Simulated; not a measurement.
# Charge trapping in a frame of liquid B2O3 from 2600 K (165 atoms), part 2 of 4

Aim: add and remove one electron in a frame of liquid B2O3 from 2600 K (165 atoms), with atoms held and relaxed, and read trapping energy and localisation.

Kohn-Sham DFT, PBE, PAW (set soft_2), plane waves.

The cell: 66 B and 99 O. The starting topology of bonds comes from the classical model. Sampling is at Γ alone, for a cell whose shortest periodic width is 13 Å. The liquid is relaxed first.

So far. Step 2 (Single point at the start): The r.m.s. force at the start is 1.8 eV/Å. Step 3 (Relaxation): The relaxation converged after 24 steps, 50.4 eV below its start, with a largest force component of 0.037 eV/Å.

### Step 4. Single point at the relaxed geometry

The electronic structure is read at the final geometry, in a run of its own.

Contents of input.yaml:

```yaml
crystal:
  lattice:
    - [12.5412, 0.0, 0.0]
    - [0.0, 12.5412, 0.0]
    - [0.0, 0.0, 12.5412]
  atoms:
    - { symbol: B, position: [0.7933, 0.2579, 0.0377] }
    - { symbol: B, position: [0.50125, 0.14622, 0.22031] }
    - { symbol: B, position: [0.46294, 0.50478, 0.48584] }
    - { symbol: B, position: [0.08929, 0.81789, 0.99951] }
    - { symbol: B, position: [0.56754, 0.83475, 0.13745] }
    - { symbol: B, position: [0.71982, 0.64928, 0.66712] }
    [... 153 atom lines left out ...]
    - { symbol: O, position: [0.65666, 0.38563, 0.1537] }
    - { symbol: O, position: [0.45932, 0.73319, 0.84989] }
    - { symbol: O, position: [0.99525, 0.81023, 0.05552] }
    - { symbol: O, position: [0.74434, 0.64351, 0.91588] }
    - { symbol: O, position: [0.31579, 0.94717, 0.1387] }
    - { symbol: O, position: [0.68882, 0.04071, 0.37108] }
kpoints:
  mp_grid: { grid: [1, 1, 1] }
hamiltonian:
  xc: pbe
scf:
  occupations: { method: fermi_dirac, width: 0.224 }
output:
  forces: true
  stress: true
  populations: true
  dos:
    method: { smearing: { sigma: 0.1 } }
    de: 0.1
    projected: { site_lists: { B: [B], O: [O] } }
  eigenvalues: true
  write_density: true
  write_potential: true
  volumetric_format: npy
  elf: true
```

Launch:

```
dft run input.yaml --threads 4 --pin off --max-ram 8192MiB --backend cpu --events-out ev --progress --plain --runs-dir out
```

Numbers of over 12 decimals in the logs are rounded to 6 here.

Log:

```text
[...]
Crystal: 165 atoms, lattice volume = 1972.501 Å³
Basis set: ecut = 420 eV, 38497 PW (Γ), exchange–correlation on 180×180×180 points (8 copies of the dense FFT grid, shifted against one another)
Bands: 588, of which v1, the nominal top of the filled ones, is band 396 counted from 1 (395 counted from 0)
Symmetry: 1 space group operations
[...]
k-points: 1
[...]
SCF iter   1: F=—  HF=-66602.417777 eV  |F-HF|=—  |Δ(HF+E_count)|=         —  Δρ=3.95e-3  dr2=3.25e-1  ethr=1.77e-3  ⟨swp⟩=6.0  Hψ=2572  notcnv=0  defer=56
[...]
SCF iter   9: F=-66602.413673 eV  HF=-66602.413673 eV  |F-HF|=1.05e-8  |Δ(HF+E_count)|=   2.45e-8  Δρ=1.10e-6  dr2=2.52e-8  ethr=1.26e-11  ⟨swp⟩=24.0  Hψ=4688  notcnv=0
SCF 1 converged in 9 iterations: F = -66602.413673 eV  dr2 = 2.52e-8
[...]
WARN: The input density's exchange-correlation potential varies sharply where the density is thin. Do not read a vacuum level from v_tot or v_xc, or from such a field of the output density. On a cell that repeats whose density bears no net charge and no dipole along the vacuum's axis use v_es (v_loc + v_h of the components); [...]
SCF converged after 9 iterations
Free energy (F): -66602.413673 eV
[...]
Internal energy: -66602.411870 eV  (E = F + TS)
E sigma→0 (E₀):  -66602.412771 eV
Entropy (-TS):   -0.001803 eV (-0.011 meV/atom)
Fermi energy:    3.423726 eV
[...]
--- Forces (eV/Å), atoms counted from 1 ---
  atom   1  B     -0.00000126    -0.00341261    -0.00699263
  atom   2  B      0.00361929    -0.00595585     0.00716868
  atom   3  B      0.01713062    -0.00633123     0.00688357
  atom   4  B     -0.02912496     0.01896811    -0.00703515
  atom   5  B      0.00905763    -0.01556276     0.00667569
  atom   6  B     -0.00416819    -0.00952379     0.00967768
  atom   7  B     -0.00552479    -0.01035031    -0.01216813
  atom   8  B      0.01897609    -0.01327645     0.01664273
  atom   9  B     -0.02724525     0.00031985    -0.00868322
  atom  10  B     -0.00964216    -0.00991302     0.00402633
  atom  11  B      0.00019077     0.02544205    -0.03344616
  atom  12  B     -0.00922929     0.01238792     0.00934164
  atom  13  B      0.00734681     0.00692290    -0.02548675
  atom  14  B      0.00192368     0.01675645    -0.00624285
[...]
atom 164  O     -0.00632793    -0.00639636    -0.00012155
  atom 165  O     -0.01390552     0.00171714     0.01103935
  max |Σ_I F_I| component: 3.34e-5 eV/Å
--- Stress (GPa, compression-positive) ---
       -0.777913      -0.448406      -0.789727
       -0.448428      -2.111665      -1.230493
       -0.789735      -1.230478      -1.409774
  P = ⅓ Tr σ = -1.4331 GPa (-14.331 kbar)
--- Band table (eV) ---
[...]
--- Löwdin populations: 165 sites ---
  site symbol       q [e]
     0      B      2.3218
     1      B      2.3558
     2      B      2.3343
[...]
164      O      6.3798
  spilling = 0.009520 (of n_electrons = 792.000000)
```

The job ended after 51 s (4 threads of Arm Neoverse V2, shared host; peak memory 3 GiB).

The program notes that the exchange-correlation potential is rough where the density is thin.

Read from the output:

* free energy: -66602.4137 eV
* free energy per atom: -403.6510 eV/atom
* SCF cycles: 9
* pressure: -1.433 GPa
* r.m.s. force component: 0.01101 eV/Å
* longest force: 0.04441 eV/Å
* Fermi energy: 3.424 eV
* gap (highest filled to lowest empty level): 4.136 eV
* spilling of the projection: 0.00952

Löwdin charges by element and coordination (they lack the spilled electrons, 0.046 e an atom on average):

```csv
element,coordination,atoms,mean charge (e),spread,least,most
B,all,66,0.680,0.0169,0.630,0.710
B,3,65,0.680,0.0159,0.641,0.710
B,4,1,0.630,0,0.630,0.630
O,all,99,-0.377,0.0173,-0.420,-0.329
O,2,98,-0.377,0.0167,-0.420,-0.331
O,3,1,-0.329,0,-0.329,-0.329
```

States in the cell by windows of 1 eV, zero at the Fermi level; the larger projections on atomic orbitals stand beside the total:

```csv
from (eV),to (eV),total,O p,B p
-10,-9,66.6,45.4,17.6
-9,-8,27.2,18.7,7.6
-8,-7,28.1,19.1,7.7
-7,-6,58.5,42.5,13.2
-6,-5,75.0,61.0,10.2
-5,-4,104.4,95.4,5.4
-4,-3,112.1,107.6,2.0
-3,-2,22.0,21.1,0.4
-2,1,0.0,0.0,0.0
1,2,1.8,0.4,1.4
2,3,6.4,0.8,4.0
3,4,31.6,5.0,23.2
4,5,50.5,9.1,30.7
```

Between -24 and -10 eV lie 298 more states.

The levels nearest the highest filled one (over half full), pooled over k-points and spins:

```csv
level less the highest filled one (eV),occupation
-0.575,2
-0.529,2
-0.300,2
-0.215,2
-0.0526,2
0,2
4.14,0
4.83,0
5.04,0
5.18,0
5.30,0
5.32,0
```

Valence density in the ac plane at fractional y = 0.350, with atoms of B and O within 0.2 Å of it. It is the smooth field of the valence electrons, not physical close to the nuclei.

Ten steps, logarithmic in the rise over the least value, from '0' (0.0 e/Å³) to '9' (6.7 e/Å³), each cell a mean:
```
11000011221111125787421125786410001
54211123332100136998632112333211234
97422344443210024777543211111223468
98533455444321001234567642234555579
65322344567642000012589964457775556
21100123579863100002589875567764322
00000001368863100001245555555432100
00000001245543210000012367653110000
00000012466543210000002589963210000
22210025898642110000002579864321111
55431125898631000111101245554321123
67531013565421112344211113566421135
55421112343222223555421124799731124
33311245543222344555432225899731113
44322357753112333333322223566420013
44322345542101122111111111221100012
12223444311000001111100000000000001
00124676421000012233221100000000000
00125899631000012344444431000000000
00024787521000012344567763100000000
00012343210000001233467864210011000
00000000000000000011234543332111100
00000000000000000011011235776311000
00000000000001112333110137998520000
```
Columns run along a (12.5 Å), rows up along c (12.5 Å). Atoms in or near the plane, at fractional coordinates: B at (0.56, 0.19), B at (0.24, 0.84), B at (0.73, 0.73), O at (0.79, 0.45), O at (0.52, 0.93), O at (0.00, 0.86), O at (0.64, 0.79), O at (0.77, 0.01), O at (0.26, 0.57), O at (0.72, 0.62), O at (0.18, 0.21).

Electrostatic potential energy in the ac plane at fractional y = 0.350, with atoms of B and O within 0.2 Å of it. With pseudopotentials it is smooth inside the atoms' cores, unlike the true potential.

Values in eV, 13 rows by 16 columns, each cell a mean:
```
  6   7   7   6   6   8   8  -6 -32  -2   5   4  -9   4   6   6
-28   4   3 -20 -18   5   8   3 -13 -15  -3   6   7   1 -14 -24
 -4   6   4 -15 -25  -7   8   8   6 -13 -36 -10  -6 -23 -25  -9
  7   7   7   6 -17 -21   5   8   8   5  -8 -32 -20  -1   5   6
  8   8   8   5 -18 -32   1   7   8   8   4 -31 -13   5   7   7
  2   7   8  -8 -37  -2   6   7   7   8   7 -12 -26 -10   5   5
-13   3   8   4  -4   3   6   2  -9   2   7   3 -24 -10   5   0
  3   6   6  -7   1   5   6  -2 -27  -3   5   0 -24  -7   8   5
  7   5  -3  -3   6   8   8   6   4   5   6   4   5   8   9   8
  8   5 -15 -11   6   8   8   7  -3  -6   5   7   8   8   8   8
  8   8 -16 -17   6   7   8   5 -25 -31 -15   2   7   8   9   9
  8   9   8   8   8   8   8   7   2   1  -6   1   4   7   8   9
  8   8   8   9   8   9   8   7   6   7   6  -5 -31   0   8   8
```
Columns run along a (12.5 Å; values clipped at the 3rd and 97th percentile), rows up along c (12.5 Å). Atoms in or near the plane, at fractional coordinates: B at (0.56, 0.19), B at (0.24, 0.84), B at (0.73, 0.73), O at (0.79, 0.45), O at (0.52, 0.93), O at (0.00, 0.86), O at (0.64, 0.79), O at (0.77, 0.01), O at (0.26, 0.57), O at (0.72, 0.62), O at (0.18, 0.21).

Filled and empty levels are parted by 4.14 eV (at Γ alone); a semilocal functional tends to put such gaps too low. In a disordered cell it changes from sample to sample and from frame to frame. Mean Löwdin charges: B +0.68, O -0.38 e (they miss 0.95 % of the electrons, so they add up to more than the cell's charge). The largest share in the top eV of filled states is O p (97 % of the projected weight), and in the lowest eV of empty states B p (75 % of the projected weight).

### Step 5. An extra electron, atoms held

The electron count changes by one with the atoms held: a vertical process, on a uniform background, with spin and a narrow Fermi–Dirac smearing. Its energy against the neutral cell hangs on the program's zero of potential.

Contents of input.yaml:

```yaml
crystal:
  lattice:
    - [12.5412, 0.0, 0.0]
    - [0.0, 12.5412, 0.0]
    - [0.0, 0.0, 12.5412]
  atoms:
    [... the 165 atom lines of step 4 ...]
total_charge: -1
kpoints:
  mp_grid: { grid: [1, 1, 1] }
hamiltonian:
  xc: pbe
scf:
  occupations: { method: fermi_dirac, width: 0.01 }
  lower_state_search: "off"
output:
  forces: true
  stress: true
  populations: true
  dos:
    method: { smearing: { sigma: 0.1 } }
    de: 0.1
    projected: { site_lists: { B: [B], O: [O] } }
  eigenvalues: true
  write_density: true
  write_potential: true
  volumetric_format: npy
magnetization:
  spin_polarized: true
  initial_magnetization: 1
```

Log:

```text
[...]
Crystal: 165 atoms, lattice volume = 1972.501 Å³
Basis set: ecut = 420 eV, 38497 PW (Γ), exchange–correlation on 180×180×180 points (8 copies of the dense FFT grid, shifted against one another)
Bands: 562, of which v1, the nominal top of the filled ones, is band 397 counted from 1 (396 counted from 0)
Symmetry: 1 space group operations
[...]
k-points: 1
[...]
Starting moments: Σ|m| = 1 μB on 165 of 165 sites
[...]
SCF iter   1: F=—  HF=-66666.771841 eV  |F-HF|=—  |Δ(HF+E_count)|=         —  Δρ=5.77e-2 (↑5.71e-2 ↓5.77e-2)  dr2=2.26e2  dr2_m=7.10e-2  M=1.000 μB ∫|m|=1.018 μB  β_m=1.00  ethr=3.10e-3  ⟨swp⟩=6.0  Hψ=4246  notcnv=0  defer=288
[...]
spin=Collinear: Resta preconditioning applied to the charge; magnetization (m = ρ↑ − ρ↓) channel mixes plain (no charge-response kernel on spin).
SCF iter   2: F=—  HF=-66613.643803 eV  |F-HF|=—  |Δ(HF+E_count)|=         —  Δρ=2.91e-2 (↑2.90e-2 ↓2.91e-2)  dr2=5.98e1  dr2_m=2.68e-3  M=1.000 μB ∫|m|=1.075 μB  β_m=0.30  ethr=3.10e-3  ⟨swp⟩=2.0  Hψ=2060  notcnv=0  defer=320
[...]
SCF iter  11: F=—  HF=-66596.641585 eV  |F-HF|=—  |Δ(HF+E_count)|=   6.69e-3  Δρ=5.09e-4 (↑5.09e-4 ↓1.58e-4)  dr2=1.95e-2  dr2_m=1.78e-3  M=1.000 μB ∫|m|=1.120 μB  β_m=0.30  ethr=1.13e-5  ⟨swp⟩=5.0  Hψ=869  notcnv=0  defer=312
[...]
spin-set hold released at iteration 11 (site moments contracting): the magnetisation degrees of freedom join the quasi-Newton model from the next iteration; the mixer history was flushed
SCF iter  12: F=—  HF=-66596.640933 eV  |F-HF|=—  |Δ(HF+E_count)|=   6.52e-4  Δρ=2.00e-4 (↑2.00e-4 ↓1.33e-4)  dr2=2.14e-3  dr2_m=3.52e-4  M=1.000 μB ∫|m|=1.119 μB  β_m=0.36  ethr=2.46e-6  ⟨swp⟩=3.5  Hψ=1082  notcnv=0  defer=312
SCF iter  13: F=—  HF=-66596.641297 eV  |F-HF|=—  |Δ(HF+E_count)|=   3.64e-4  Δρ=1.26e-4 (↑1.26e-4 ↓9.05e-5)  dr2=8.34e-4  dr2_m=1.53e-4  M=1.000 μB ∫|m|=1.123 μB  β_m=0.53  ethr=2.70e-7  ⟨swp⟩=3.0  Hψ=1349  notcnv=0  defer=312
[...]
SCF iter  18: F=-66596.646533 eV  HF=-66596.646533 eV  |F-HF|=2.50e-8  |Δ(HF+E_count)|=   1.47e-8  Δρ=7.42e-7 (↑7.42e-7 ↓6.21e-7)  dr2=3.67e-8  dr2_m=1.94e-9  M=1.000 μB ∫|m|=1.131 μB  β_m=0.77  ethr=1.26e-11  ⟨swp⟩=27.5  Hψ=10365  notcnv=0
SCF iter  19: F=-66596.646533 eV  HF=-66596.646533 eV  |F-HF|=4.21e-9  |Δ(HF+E_count)|=   4.99e-9  Δρ=3.08e-7 (↑3.08e-7 ↓3.02e-7)  dr2=5.78e-9  dr2_m=3.48e-10  M=1.000 μB ∫|m|=1.131 μB  ethr=4.63e-12  ⟨swp⟩=5.5  Hψ=5503  notcnv=0
SCF 1 converged in 19 iterations: F = -66596.646533 eV  dr2 = 5.78e-9
[...]
SCF converged after 19 iterations
Magnetization: 0.9996 μB (396.9998 up, 396.0002 down)
Absolute magnetization: 1.1371 μB (∫|ρ↑−ρ↓|, with the PAW one-centre terms)
[...]
Per-site moments (μB) at R_I (Å): [(0.000121342, 0.562774), (6.674792339238308e-5, 0.568322), (0.00329652, 0.560066), (0.00173587, 0.565105), (5.882710684164067e-5, 0.563708), [...]
Free energy (F): -66596.646533 eV
[...]
Internal energy: -66596.645884 eV  (E = F + TS)
E sigma→0 (E₀):  -66596.646208 eV
Entropy (-TS):   -0.000649 eV (-0.004 meV/atom)
Fermi energy:    6.115333 eV
[...]
Σ components = -66596.646533   (vs F -66596.646533, Δ=0.00e0)
--- Forces (eV/Å), atoms counted from 1 ---
  atom   1  B     -0.00216646     0.26927250    -0.08880999
  atom   2  B      0.03751152     0.11603409    -0.02391574
  atom   3  B      0.07431203     0.07242548    -0.00741340
  atom   4  B     -0.18682565    -0.34768745    -0.58632219
[...]
atom 165  O     -0.06216291    -0.02629397     0.03258190
  max |Σ_I F_I| component: 2.23e-5 eV/Å
--- Stress (GPa, compression-positive) ---
       -0.509913      -0.348778      -0.707973
       -0.348799      -2.122320      -1.135323
       -0.707981      -1.135308      -1.370163
  P = ⅓ Tr σ = -1.3341 GPa (-13.341 kbar)
--- Band table (eV) ---
[...]
--- Löwdin populations: 165 sites ---
  site symbol       q [e]    m [muB]
     0      B      2.3235     0.0006
     1      B      2.3593     0.0004
     2      B      2.3453     0.0152
[...]
164      O      6.3816    -0.0000
  spilling = 0.009497 (of n_electrons = 793.000000)
```

It took 2.2 min on 4 threads; peak memory 5.2 GiB; 8.6 min of CPU time.

An extra electron, atoms held: the energy stands 5.77 eV above that of the reference, with a moment of 1.00 μB.

The levels nearest the highest filled one (over half full), pooled over k-points and spins:

```csv
level less the highest filled one (eV),occupation
-5.02,1
-4.93,1
-4.93,1
0,0.995
0.106,0.005
0.137,0
0.359,0
0.367,0
```

Spin density in the ac plane at fractional y = 0.350, with atoms of B and O within 0.2 Å of it.

Ten even steps from '0' (-1.58 × 1e-3 e/Å³) to '9' (6.41 × 1e-3 e/Å³), each cell a mean:
```
22222211111111111111122212322211112
22222111122211122211222221222222211
11221122222221112112222221222234320
01111222222211111122211111111246410
11222122222221111122112112212124541
21111111111222111111123123421024642
22111111111121111111122123432212332
22211111112222221111111111222212222
21111111122222221111222232522221222
12222112212122211222222232223432121
35422112221111112222222211137632112
22221111222111122333222111224322111
22111111112221112333221111221111222
22222112212211112466321222101222222
11222212221111112598422223211221111
11222221111111112344322222222111111
11222221111111112234332222222111111
11222211111111122236642212222111111
11111111121111111236963211222221221
11111211222211122367422111222222111
11111111222111122478521212222211111
11121111111111122233221212221111111
22222211111111122222212221122221112
22222211111111112222122212333222122
```
Columns run along a (12.5 Å), rows up along c (12.5 Å). Atoms in or near the plane, at fractional coordinates: B at (0.56, 0.19), B at (0.24, 0.84), B at (0.73, 0.73), O at (0.79, 0.45), O at (0.52, 0.93), O at (0.00, 0.86), O at (0.64, 0.79), O at (0.77, 0.01), O at (0.26, 0.57), O at (0.72, 0.62), O at (0.18, 0.21).

(Continued in part 3 of 4.)

[Logs are printed without paths, hosts, clocks, repeated set-up lines and the standing remarks that a program may print on its own settings, such as how far it seeks lower states.]

[Hosts, paths, dates, database ids (printed as entryN), source tags and the programs' standing remarks are cut or masked in the printed files.]
